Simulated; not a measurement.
## N on W(110): change of the work function

Wanted: Δφ(θ) for N/W(110), starting from the hollow site.

Main program and level: unnamed code; plane-wave DFT, PBE, built-in PAW.

## Step 1: The starting structure

The cell holds 4 atoms: 4 W. Cell: a = 2.737 Å, b = 2.737 Å, c = 24.703 Å, α = 90.0°, β = 90.0°, γ = 70.5°. Vacuum lies along c.

## Step 2: The clean slab

The bare slab comes first, as the zero from which every change is counted. The two lowest layers are held at bulk places and the upper ones relax. The dipole correction removes the false field that a one-sided slab makes across the periodic vacuum, so each face gets a flat vacuum level of its own.

The input, input.yaml:

```yaml
crystal:
  lattice:
    - [2.2344574285, -1.58, 0.0]
    - [2.2344574285, 1.58, 0.0]
    - [0.0, 0.0, 24.7033722856]
  atoms:
    - { symbol: W, position: [0.0, 0.0, 0.3643227287] }
    - { symbol: W, position: [0.5, 0.5, 0.4547742429] }
    - { symbol: W, position: [0.0, 0.0, 0.5452257571] }
    - { symbol: W, position: [0.5, 0.5, 0.6356772713] }
kpoints:
  mp_grid: { grid: [12, 12, 1] }
hamiltonian:
  xc: pbe
scf:
  occupations: { method: fermi_dirac, width: 0.1 }
  convergence: { dr2_threshold: 1.0e-08 }
efield:
  axis: 3
  dipole_correction: true
  ramp_position: 0.97
  ramp_width: 0.06
relax:
  f_tol: 0.02
  max_steps: 60
  constraints: [{ sites: [0, 1] }]
output:
  write_potential: true
  write_density: true
  volumetric_format: npy
```

Started as:

```bash
$ dft run input.yaml --threads 4 --pin off --max-ram 6144MiB --backend cpu --events-out ev --progress --plain --runs-dir out
```

Numbers of over 12 decimals in the logs are rounded to 6 here.

The log of the run:

```text
Engine: dft, x86_64-unknown-linux-gnu
Pseudopotentials: kind: paw
Pseudopotential: W, paw, valence charge 14, recommended cutoff 420 eV (normal), W.paw
Functional definition: PBE
  parameter kappa = 0.804
  parameter beta = 0.066725
  exchange = pbe_x(kappa = kappa, mu = beta*pi^2/3)
  correlation = pbe_c(beta = beta)
Crystal: 4 atoms, lattice volume = 174.428 Å³
Basis set: ecut = 420 eV, 3461 PW (Γ), exchange–correlation on 40×40×360 points (8 copies of the dense FFT grid, shifted against one another)
Bands: 34, of which v1, the nominal top of the filled ones, is band 28 counted from 1 (27 counted from 0)
Symmetry: 4 space group operations
k-points: 43 of 144
Non-local potential: W, projectors of the file, l = 0: 3, l = 1: 2, l = 2: 2, l = 3: 1
PAW form: soft (Blöchl's): semilocal exchange-correlation on the pseudo side does not see the compensation charge
PAW one-centre angular grid: W, 590 points (default); XC on 64 Gauss nodes
Initial density: superposition of atomic densities (neutral atoms: chi_scale 0, normalization atom), corrected by the library's trained network
Initial wavefunctions: pseudopotential atomic-orbital guess
Functional: x = pbe(κ = 0.804, μ = 0.219515), c = pbe(β = 0.066725)
SCF iter   1: F=—  HF=-41536.547941 eV  |F-HF|=—  |Δ(HF+E_count)|=         —  Δρ=9.69e-3  dr2=1.99e0  ethr=1.77e-3  p=0.000 e·Å  D=2.38e-13 V/Å  ΔV_dip=-0.00 eV  dr2_dipole=2.75e-7  V_vac-E_F(+/−)=5.06/5.06 eV  ⟨swp⟩=7.9  Hψ=15776  notcnv=0  defer=16
efield: sawtooth ramp at fractional position 0.9700 (set: `efield.ramp_position`, or a place that a band, a saddle search or an elastic batch's reference lends), width 0.0600; the density the first Hamiltonian is built on has a dipole p = 0.000 e·Å; the dipole correction subtracts the counter field D = 2.38e-13 V/Å, which shifts the + side's vacuum level by -0.00 eV against the − side's; the planar-averaged density in the ramp window peaks in size at 1.1e-5 e/Å³
automatic band count: the SCF goes on with 40 bands, as 34 were too few: the levels above may hold too much charge
preconditioner: auto → LDOS  [metal: Δε(μ)=0.044 eV  Ē_g=6.098 eV  σ=0.100 eV  W_gap=0.11  n_scr=16 (ndim 8)  ℏωp=13.8 eV  f_vac=0.562  D(μ)=3.18/eV (n_scr^D=14)  β→1.0]
SCF iter   2: F=—  HF=-41536.463458 eV  |F-HF|=—  |Δ(HF+E_count)|=   8.45e-2  Δρ=3.80e-3  dr2=1.53e-1  ethr=1.77e-3  p=-0.000 e·Å  D=-1.41e-5 V/Å  ΔV_dip=0.00 eV  dr2_dipole=9.43e-8  V_vac-E_F(+/−)=4.91/4.91 eV  ⟨swp⟩=2.0  Hψ=2409  notcnv=0  defer=46
SCF iter   3: F=—  HF=-41536.454053 eV  |F-HF|=—  |Δ(HF+E_count)|=   9.40e-3  Δρ=7.33e-4  dr2=4.77e-3  ethr=2.73e-4  p=-0.000 e·Å  D=-5.83e-6 V/Å  ΔV_dip=0.00 eV  dr2_dipole=2.38e-8  V_vac-E_F(+/−)=4.90/4.90 eV  ⟨swp⟩=1.9  Hψ=2195  notcnv=0  defer=48
SCF iter   4: F=—  HF=-41536.453645 eV  |F-HF|=—  |Δ(HF+E_count)|=   4.08e-4  Δρ=2.26e-4  dr2=2.83e-4  ethr=8.51e-6  p=-0.000 e·Å  D=-2.80e-6 V/Å  ΔV_dip=0.00 eV  dr2_dipole=3.78e-9  V_vac-E_F(+/−)=4.90/4.90 eV  ⟨swp⟩=2.2  Hψ=2210  notcnv=0  defer=48
SCF iter   5: F=—  HF=-41536.453617 eV  |F-HF|=—  |Δ(HF+E_count)|=   2.83e-5  Δρ=8.21e-5  dr2=9.88e-6  ethr=5.05e-7  p=-0.000 e·Å  D=-1.58e-6 V/Å  ΔV_dip=0.00 eV  dr2_dipole=4.14e-10  V_vac-E_F(+/−)=4.90/4.90 eV  ⟨swp⟩=2.8  Hψ=2489  notcnv=0  defer=48
SCF iter   6: F=—  HF=-41536.453677 eV  |F-HF|=—  |Δ(HF+E_count)|=   6.00e-5  Δρ=1.85e-5  dr2=1.78e-6  ethr=1.76e-8  p=-0.000 e·Å  D=-3.86e-7 V/Å  ΔV_dip=0.00 eV  dr2_dipole=1.14e-13  V_vac-E_F(+/−)=4.90/4.90 eV  ⟨swp⟩=3.0  Hψ=2816  notcnv=0  defer=46
SCF iter   7: F=—  HF=-41536.453677 eV  |F-HF|=—  |Δ(HF+E_count)|=   1.78e-7  Δρ=5.89e-6  dr2=9.95e-8  ethr=3.18e-9  p=-0.000 e·Å  D=-1.01e-7 V/Å  ΔV_dip=0.00 eV  dr2_dipole=5.37e-13  V_vac-E_F(+/−)=4.90/4.90 eV  ⟨swp⟩=2.1  Hψ=2209  notcnv=0  defer=46
SCF iter   8: F=—  HF=-41536.453677 eV  |F-HF|=—  |Δ(HF+E_count)|=   1.72e-7  Δρ=2.08e-6  dr2=1.13e-8  ethr=1.79e-11  p=-0.000 e·Å  D=-5.36e-8 V/Å  ΔV_dip=0.00 eV  dr2_dipole=2.43e-13  V_vac-E_F(+/−)=4.90/4.90 eV  ⟨swp⟩=12.3  Hψ=12531  notcnv=0
SCF iter   9: F=-41536.453677 eV  HF=-41536.453677 eV  |F-HF|=2.94e-9  |Δ(HF+E_count)|=   2.50e-9  Δρ=6.34e-7  dr2=1.01e-9  ethr=1.79e-11  p=-0.000 e·Å  D=-1.42e-8 V/Å  ΔV_dip=0.00 eV  dr2_dipole=1.95e-17  V_vac-E_F(+/−)=4.90/4.90 eV  ⟨swp⟩=10.8  Hψ=10717  notcnv=0
SCF 1 converged in 9 iterations: F = -41536.453677 eV  dr2 = 1.01e-9
  greatest PAW one-centre occupation: 1.000 electrons in one spin orbital (limit 2), on the W atom at site 0 (counted from 0), in its partial waves of l = 0
relax step   1: F+E_penalty+E_count = -41536.45367728 eV  Δ(F+E_penalty+E_count) = +0.000e0 eV  max|allowed force component| = 6.535e-1 eV/Å  Δτ_max = 0.0000 Å  (9 SCF iters, accepted)
Bands: 40, of which v1, the nominal top of the filled ones, is band 28 counted from 1 (27 counted from 0)
Initial density: handed on by an earlier stage of this run
Initial wavefunctions: those handed on with the density
iter 1 solved again at ethr=9.58e-4 eV; its pass at ethr=3.10e-3 eV (dr2=5.36e-1 eV) is discarded
SCF iter   1: F=—  HF=-41536.451068 eV  |F-HF|=—  |Δ(HF+E_count)|=         —  Δρ=7.55e-3  dr2=5.51e-1  ethr=9.58e-4  p=-0.000 e·Å  D=-4.96e-7 V/Å  ΔV_dip=0.00 eV  dr2_dipole=8.25e-2  V_vac-E_F(+/−)=4.92/4.92 eV  ⟨swp⟩=1.6  Hψ=6453  notcnv=0  defer=49
efield: sawtooth ramp at fractional position 0.9700 (set: `efield.ramp_position`, or a place that a band, a saddle search or an elastic batch's reference lends), width 0.0600; the density the first Hamiltonian is built on has a dipole p = -0.000 e·Å; the dipole correction subtracts the counter field D = -4.96e-7 V/Å, which shifts the + side's vacuum level by +0.00 eV against the − side's; the planar-averaged density in the ramp window peaks in size at 4.2e-6 e/Å³
preconditioner: auto → LDOS  [metal: Δε(μ)=0.008 eV  Ē_g=6.108 eV  σ=0.100 eV  W_gap=0.02  n_scr=16 (ndim 8)  ℏωp=13.8 eV  f_vac=0.561  D(μ)=3.03/eV (n_scr^D=12)  β→1.0]
SCF iter   2: F=—  HF=-41536.439070 eV  |F-HF|=—  |Δ(HF+E_count)|=   1.20e-2  Δρ=5.12e-3  dr2=1.98e-1  ethr=9.58e-4  p=0.007 e·Å  D=7.37e-3 V/Å  ΔV_dip=-0.18 eV  dr2_dipole=2.51e-3  V_vac-E_F(+/−)=4.72/4.90 eV  ⟨swp⟩=2.7  Hψ=2768  notcnv=0  defer=49
SCF iter   3: F=—  HF=-41536.411548 eV  |F-HF|=—  |Δ(HF+E_count)|=   2.75e-2  Δρ=1.14e-3  dr2=8.40e-3  ethr=3.53e-4  p=0.005 e·Å  D=5.11e-3 V/Å  ΔV_dip=-0.13 eV  dr2_dipole=6.86e-5  V_vac-E_F(+/−)=4.79/4.91 eV  ⟨swp⟩=2.4  Hψ=2949  notcnv=0  defer=49
[...]
SCF iter   4: F=—  HF=-41536.466244 eV  |F-HF|=—  |Δ(HF+E_count)|=   1.02e-3  Δρ=1.79e-4  dr2=1.18e-4  ethr=9.14e-6  p=0.004 e·Å  D=3.68e-3 V/Å  ΔV_dip=-0.09 eV  dr2_dipole=5.75e-7  V_vac-E_F(+/−)=4.81/4.90 eV  ⟨swp⟩=2.5  Hψ=2483  notcnv=0  defer=49
SCF iter   5: F=—  HF=-41536.466261 eV  |F-HF|=—  |Δ(HF+E_count)|=   1.70e-5  Δρ=5.43e-5  dr2=8.97e-6  ethr=2.11e-7  p=0.003 e·Å  D=3.19e-3 V/Å  ΔV_dip=-0.08 eV  dr2_dipole=8.64e-7  V_vac-E_F(+/−)=4.82/4.90 eV  ⟨swp⟩=2.2  Hψ=2723  notcnv=0  defer=49
SCF iter   6: F=—  HF=-41536.466316 eV  |F-HF|=—  |Δ(HF+E_count)|=   5.47e-5  Δρ=1.68e-5  dr2=2.41e-6  ethr=1.60e-8  p=0.003 e·Å  D=2.93e-3 V/Å  ΔV_dip=-0.07 eV  dr2_dipole=2.52e-8  V_vac-E_F(+/−)=4.83/4.90 eV  ⟨swp⟩=2.8  Hψ=3011  notcnv=0  defer=49
SCF iter   7: F=—  HF=-41536.466316 eV  |F-HF|=—  |Δ(HF+E_count)|=   9.84e-8  Δρ=6.68e-6  dr2=1.22e-7  ethr=4.30e-9  p=0.003 e·Å  D=2.81e-3 V/Å  ΔV_dip=-0.07 eV  dr2_dipole=1.59e-9  V_vac-E_F(+/−)=4.83/4.90 eV  ⟨swp⟩=2.0  Hψ=2145  notcnv=0  defer=49
SCF iter   8: F=—  HF=-41536.466316 eV  |F-HF|=—  |Δ(HF+E_count)|=   1.35e-7  Δρ=2.67e-6  dr2=2.96e-8  ethr=2.18e-10  p=0.003 e·Å  D=2.77e-3 V/Å  ΔV_dip=-0.07 eV  dr2_dipole=7.82e-10  V_vac-E_F(+/−)=4.83/4.90 eV  ⟨swp⟩=3.0  Hψ=3077  notcnv=0  defer=49
SCF iter   9: F=-41536.466316 eV  HF=-41536.466316 eV  |F-HF|=3.67e-9  |Δ(HF+E_count)|=   1.99e-8  Δρ=7.34e-7  dr2=1.32e-9  ethr=1.79e-11  p=0.003 e·Å  D=2.76e-3 V/Å  ΔV_dip=-0.07 eV  dr2_dipole=5.70e-13  V_vac-E_F(+/−)=4.83/4.90 eV  ⟨swp⟩=11.2  Hψ=11238  notcnv=0
SCF 3 converged in 9 iterations: F = -41536.466316 eV  dr2 = 1.32e-9
relax step   3: F+E_penalty+E_count = -41536.46631625 eV  Δ(F+E_penalty+E_count) = -1.264e-2 eV  max|allowed force component| = 9.000e-2 eV/Å  Δτ_max = 0.0345 Å  (9 SCF iters, accepted)
SCF iter   1: F=—  HF=-41536.467006 eV  |F-HF|=—  |Δ(HF+E_count)|=         —  Δρ=7.95e-4  dr2=4.51e-3  ethr=1.73e-4  p=0.003 e·Å  D=2.76e-3 V/Å  ΔV_dip=-0.07 eV  dr2_dipole=5.29e-4  V_vac-E_F(+/−)=4.83/4.90 eV  ⟨swp⟩=2.1  Hψ=2956  notcnv=0  defer=49
efield: sawtooth ramp at fractional position 0.9700 (set: `efield.ramp_position`, or a place that a band, a saddle search or an elastic batch's reference lends), width 0.0600; the density the first Hamiltonian is built on has a dipole p = 0.003 e·Å; the dipole correction subtracts the counter field D = 2.76e-3 V/Å, which shifts the + side's vacuum level by -0.07 eV against the − side's; the planar-averaged density in the ramp window peaks in size at 2.5e-6 e/Å³
preconditioner: auto → LDOS  [metal: Δε(μ)=0.042 eV  Ē_g=6.069 eV  σ=0.100 eV  W_gap=0.10  n_scr=16 (ndim 8)  ℏωp=13.8 eV  f_vac=0.561  D(μ)=3.08/eV (n_scr^D=14)  β→1.0]
SCF iter   2: F=—  HF=-41536.466781 eV  |F-HF|=—  |Δ(HF+E_count)|=   2.25e-4  Δρ=3.58e-4  dr2=1.22e-3  ethr=8.05e-6  p=0.002 e·Å  D=2.05e-3 V/Å  ΔV_dip=-0.05 eV  dr2_dipole=4.65e-5  V_vac-E_F(+/−)=4.85/4.90 eV  ⟨swp⟩=2.0  Hψ=2582  notcnv=0  defer=49
SCF iter   3: F=—  HF=-41536.466695 eV  |F-HF|=—  |Δ(HF+E_count)|=   8.52e-5  Δρ=1.37e-4  dr2=1.44e-4  ethr=2.17e-6  p=0.002 e·Å  D=2.31e-3 V/Å  ΔV_dip=-0.06 eV  dr2_dipole=1.26e-5  V_vac-E_F(+/−)=4.84/4.90 eV  ⟨swp⟩=2.0  Hψ=2277  notcnv=0  defer=49
SCF iter   4: F=—  HF=-41536.466675 eV  |F-HF|=—  |Δ(HF+E_count)|=   2.02e-5  Δρ=3.26e-5  dr2=6.82e-6  ethr=2.57e-7  p=0.002 e·Å  D=2.20e-3 V/Å  ΔV_dip=-0.05 eV  dr2_dipole=8.20e-7  V_vac-E_F(+/−)=4.84/4.90 eV  ⟨swp⟩=3.4  Hψ=3095  notcnv=0  defer=49
SCF iter   5: F=—  HF=-41536.466723 eV  |F-HF|=—  |Δ(HF+E_count)|=   4.76e-5  Δρ=1.10e-5  dr2=2.53e-7  ethr=1.22e-8  p=0.002 e·Å  D=2.19e-3 V/Å  ΔV_dip=-0.05 eV  dr2_dipole=5.37e-9  V_vac-E_F(+/−)=4.84/4.90 eV  ⟨swp⟩=2.5  Hψ=2375  notcnv=0  defer=49
SCF iter   6: F=—  HF=-41536.466723 eV  |F-HF|=—  |Δ(HF+E_count)|=   2.64e-7  Δρ=4.54e-6  dr2=3.52e-8  ethr=4.52e-10  p=0.002 e·Å  D=2.20e-3 V/Å  ΔV_dip=-0.05 eV  dr2_dipole=1.71e-10  V_vac-E_F(+/−)=4.84/4.90 eV  ⟨swp⟩=2.8  Hψ=3007  notcnv=0  defer=49
SCF iter   7: F=-41536.466723 eV  HF=-41536.466723 eV  |F-HF|=5.68e-9  |Δ(HF+E_count)|=   7.87e-8  Δρ=1.73e-6  dr2=9.39e-9  ethr=1.79e-11  p=0.002 e·Å  D=2.20e-3 V/Å  ΔV_dip=-0.05 eV  dr2_dipole=1.08e-12  V_vac-E_F(+/−)=4.84/4.90 eV  ⟨swp⟩=11.5  Hψ=11405  notcnv=0
SCF 4 converged in 7 iterations: F = -41536.466723 eV  dr2 = 9.39e-9
relax step   4: F+E_penalty+E_count = -41536.46672319 eV  Δ(F+E_penalty+E_count) = -4.069e-4 eV  max|allowed force component| = 1.129e-2 eV/Å  Δτ_max = 0.0139 Å  (7 SCF iters, accepted)
NSCF: frozen V_eff on 43 k-points
the band table was solved once a step of the walk had ended and its energy, with any forces and stress, was formed, with the checks that follow a solve (9077 applications of the Hamiltonian). They found nothing against the state; the energy, forces and stress were not computed again (output.eigenvalues in the input reference)
WARN: The output density's exchange-correlation potential varies sharply where the density is thin. Do not read a vacuum level from v_tot or v_xc, or from such a field of the output density. On a cell that repeats whose density bears no net charge and no dipole along the vacuum's axis use v_es (v_loc + v_h of the components); under efield.dipole_correction with no amplitude use v_es + v_field, which holds any externa [...]
SCF converged after 7 iterations
Free energy (F): -41536.466723 eV
Harris-Foulkes:  -41536.466723 eV  (|F-HF|=5.68e-9)
Internal energy: -41536.366955 eV  (E = F + TS)
E sigma→0 (E₀):  -41536.416839 eV
Entropy (-TS):   -0.099768 eV (-24.942 meV/atom)
Fermi energy:    5.203880 eV
Dipole field:    D = 0.002197 V/Å  (p = 0.002118 e·Å, saw-weighted, corrected)
Work function:   Φ+ = 4.8447 eV   Φ− = 4.8989 eV
Levels:          The Fermi level and band energies are counted from a zero that moves with the ramp; work functions are not
--- Per-component energies (eV) ---
  E_band       = -1291.057246
  E_kinetic    = 1792.505387
  E_local      = -71121.558173  (includes V_loc(G=0)·N_el)
  E_nonlocal   = 4.576205
  E_hartree    = 34741.224917
  E_xc         = -1063.352008
  E_vxc        = -949.335306  (∫ρ·V_xc dr)
  E_paw        = -34249.938995  (= ΣΔE_a)
  E_vpaw       = -499.704009  (= ΣTr[D̂ρ^β])
  E_aug_tail   = -0.000235  (compensation charges beyond the density's cutoff)
  E_efield     = 0.000002  (sawtooth field / dipole correction)
  E_vefield    = -0.001025  (∫n·V_field dr)
  E_ewald      = 28360.175944
  E_smearing   = -0.099768  (= −TS)
  E_closure    = 0.000000  (closes the sum)
  Σ components = -41536.466723   (vs F -41536.466723, Δ=0.00e0)
--- Forces (eV/Å), atoms counted from 1 ---
  atom   1  W      0.00000000     0.00000000     0.36117693
  atom   2  W      0.00000000    -0.00000000    -0.34159744
  atom   3  W      0.00000000    -0.00000000    -0.00830038
  atom   4  W      0.00000000    -0.00000000    -0.01129443
  max |Σ_I F_I| component: 1.53e-5 eV/Å
--- Band table (eV; the first three rows and the last of 43) ---
  k-point 0: bands = [... 24 lower, 3.7540, 3.7892, 3.9762, 4.5401, 4.8127, 5.7605, 6.0199, 6.9297, ... 8 higher]
  k-point 1: bands = [... 24 lower, 3.5720, 3.7614, 4.1231, 4.4811, 4.8136, 5.3411, 6.2452, 6.7515, ... 8 higher]
  k-point 2: bands = [... 24 lower, 3.3977, 3.5331, 3.9616, 4.3822, 4.9156, 5.2947, 6.6226, 6.6532, ... 8 higher]
  k-point 42: bands = [... 24 lower, 3.7933, 5.7375, 5.8442, 6.2645, 6.3571, 6.8712, 7.2505, 8.8378, ... 8 higher]
--- Relaxed structure (4 steps of the walk, 3 accepted, 0 SCFs on fresh bases) ---
  F+E_penalty+E_count = -41536.46672319 eV   max|allowed force component| = 1.129e-2 eV/Å
  atoms:
    - { symbol: W, position: [0.0, 0.0, 0.3643227287] }
    - { symbol: W, position: [0.5, 0.5, 0.4547742429] }
    - { symbol: W, position: [-6.653929971959807e-19, 6.653929971959807e-19, 0.546759] }
    - { symbol: W, position: [0.5, 0.5, 0.635499] }
```

Elapsed: 28 s, on 4 threads of Intel Xeon Platinum 8259CL at 2.50GHz (Skylake/Cascade Lake), shared host; peak memory 0.66 GiB; 1.8 min of CPU time.

Relaxation path:

```
step  energy less that of the first step (eV)  largest force component (eV/Å)
   1                                   0.0000                          0.6535
   2                                   0.0440                          1.3654
   3                                  -0.0126                          0.0900
   4                                  -0.0130                          0.0113
```

Relaxation step 2 was tried and not accepted.

The run keeps the 4 symmetry operations that it works with, so distortions that break them were not tested.

The atoms that moved most (Å):

| atom | dx | dy | dz | length |
| --- | --- | --- | --- | --- |
| W3 | 0.000 | 0.000 | 0.038 | 0.038 |

The relaxed structure:

```xyz
4
Lattice="2.2345 -1.5800 0.0000 2.2345 1.5800 0.0000 0.0000 0.0000 24.7034" Properties=species:S:1:pos:R:3
W     0.0000    0.0000    9.0000
W     2.2345    0.0000   11.2345
W     0.0000    0.0000   13.5068
W     2.2345    0.0000   15.6990
```

Numbers from this step:

```yaml
energy_at_zero_smearing: -41536.4168 eV
work_function_upper_face: 4.845 eV
work_function_lower_face: 4.899 eV
dipole_along_the_normal: 0.002118 e·Å
step_between_the_vacuum_levels: -0.05428 eV
```

Running mean over 2.234 Å of the planar mean; the ramp of the sawtooth is left out. Electron's electrostatic potential energy less the Fermi level against z:

z (Å), electron's electrostatic potential energy less the Fermi level (eV) and a bar from the least value:
```
      3.5        4.9 ##############################
      4.0        4.9 ##############################
      4.5        4.9 ##############################
      5.0        4.9 ##############################
      5.5        4.9 ##############################
      6.0        4.8 ##############################
      6.5        4.4 #############################
      7.0        3.3 ###########################
      7.5       -0.1 ######################
      8.0       -5.8 ############
      8.5      -10.5 ####
      9.0      -12.2 #
      9.5      -12.5 #
     10.0      -12.6 #
     10.5      -12.7 #
     11.0      -12.7 #
     11.5      -12.7 #
     12.0      -12.5 #
     12.5      -12.4 #
     13.0      -12.6 #
     13.5      -12.8 
     14.0      -13.0 
     14.5      -13.1 
     15.0      -12.9 
     15.5      -12.5 #
     16.0      -11.5 ###
     16.5       -8.0 #########
     17.0       -2.3 ##################
     17.5        2.2 ##########################
     18.0        4.1 #############################
     18.5        4.6 ##############################
     19.0        4.8 ##############################
     19.5        4.8 ##############################
     20.0        4.8 ##############################
     20.5        4.8 ##############################
     21.0        4.8 ##############################
     21.5        4.8 ##############################
```

The relaxation took 4 steps and lowered the energy by 0.013 eV; the largest force on the free atoms ends at 0.011 eV/Å.

The work function of the upper face is 4.84 eV.

(Part 1 of 3 ends here.)

[Logs are printed without paths, hosts, clocks, repeated set-up lines and the standing remarks that a program may print on its own settings, such as how far it seeks lower states.]

[Hosts, paths, dates, database ids (printed as entryN), source tags and the programs' standing remarks are cut or masked in the printed files.]

[Maps of the electrostatic potential energy from the program leave out the sawtooth potential of an applied field or a dipole correction, so their vacuum need not be flat; planar profiles and work functions include it.]
